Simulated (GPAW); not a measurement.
# 1T-PtTe2 monolayer: dipole along the normal against field, fitted and tested on a withheld row

System: 1T-PtTe2 monolayer, 2 Te and 1 Pt in the cell. Cell as run: a = 4.014, b = 4.014, c = 18.778 Å, angles 90.0, 90.0, 120.0°, 3 atoms. From the study “1T-PtTe2 monolayer in an electric field”.

Method: GPAW, PAW setups; layer in a repeated cell with vacuum, relaxation of atoms and in-plane cell; induced dipole against applied field (GPAW 26.7.0). Settings shared by all rows: cutoff 400 eV. The levels nearest the Fermi level on the mesh lie 0.729 eV apart, so the slab is gapped there: the smearing puts the Fermi level inside the gap, and from either face the ionisation energy is the work function plus 0.33 eV. Both are Kohn-Sham levels on the mesh, and semilocal gaps are too small, so the affinity tends to come out too large and the ionisation energy too small. The layer's cell and atoms come from the relaxation; spin-orbit coupling and temperature are left out.

The table, with one value held back:

| field (V/Å) | dipole along the normal (e·Å) |
| --- | --- |
| -0.2 | ? |
| -0.1 | -0.0426 |
| -0.05 | -0.0213 |
| 0 | -0.0009 |
| 0.05 | 0.0213 |
| 0.1 | 0.0426 |
| 0.2 | 0.0852 |
| 0.3 | 0.1278 |

What dipole along the normal should the row at field = -0.2 V/Å hold? Fit a suitable law to the other rows.

**Law.** In a weak field the induced dipole is proportional to the field, so the points should lie on a straight line whose intercept is the permanent dipole. In symbols, p = c0 + c1 F, with dipole along the normal in e·Å.

**Fit.** Least squares on 7 rows: the means are 0.0714286 for F and 0.0303 for the value; the sums about the means are Sxx = 0.119286 and Sxy = 0.05088. So c1 = Sxy/Sxx = 0.426539 and c0 = 0.0303 − c1 × 0.0714286 = -1.6707e-4.

| field (V/Å) | computed | fit | computed − fit |
| --- | --- | --- | --- |
| -0.1 | -0.0426 | -0.04282 | 0.00022 |
| -0.05 | -0.0213 | -0.02149 | 0.00019 |
| 0 | -0.0009 | -0.00017 | -0.00073 |
| 0.05 | 0.0213 | 0.02116 | 0.00014 |
| 0.1 | 0.0426 | 0.04249 | 0.00011 |
| 0.2 | 0.0852 | 0.08514 | 0.00006 |
| 0.3 | 0.1278 | 0.12779 | 0.00001 |

The slope, 0.427 e Å²/V, is the response of the cell; times 14.40 eV Å it is a polarisability volume α of 6.14 Å³. Over the cell's area of 13.95 Å², 4πα/A = 5.53 Å, which in a slab model is d (1 − 1/ε).

**Prediction.** At field = -0.2 V/Å the law predicts -0.08547 e·Å. The computed value is -0.0852 e·Å, 0.00027 above the prediction (0.3 % of it). The row lies beyond the fitted rows, so this is an extrapolation. The miss is about equal to the rms residual of the fit, 0.00031.

Wall times in the study that this comes from, which may hold more runs than are used here (GPAW, whole script, PBE, Te2Pt, 3 atoms, k-mesh 9×9, cutoff 400 eV): 8 runs, 20 to 65 s each, on 1 thread of Intel Xeon Platinum 8375C at 2.90GHz (Ice Lake), shared host.

[Hosts, paths, dates, database ids (printed as entryN), source tags and the programs' standing remarks are cut or masked in the printed files.]
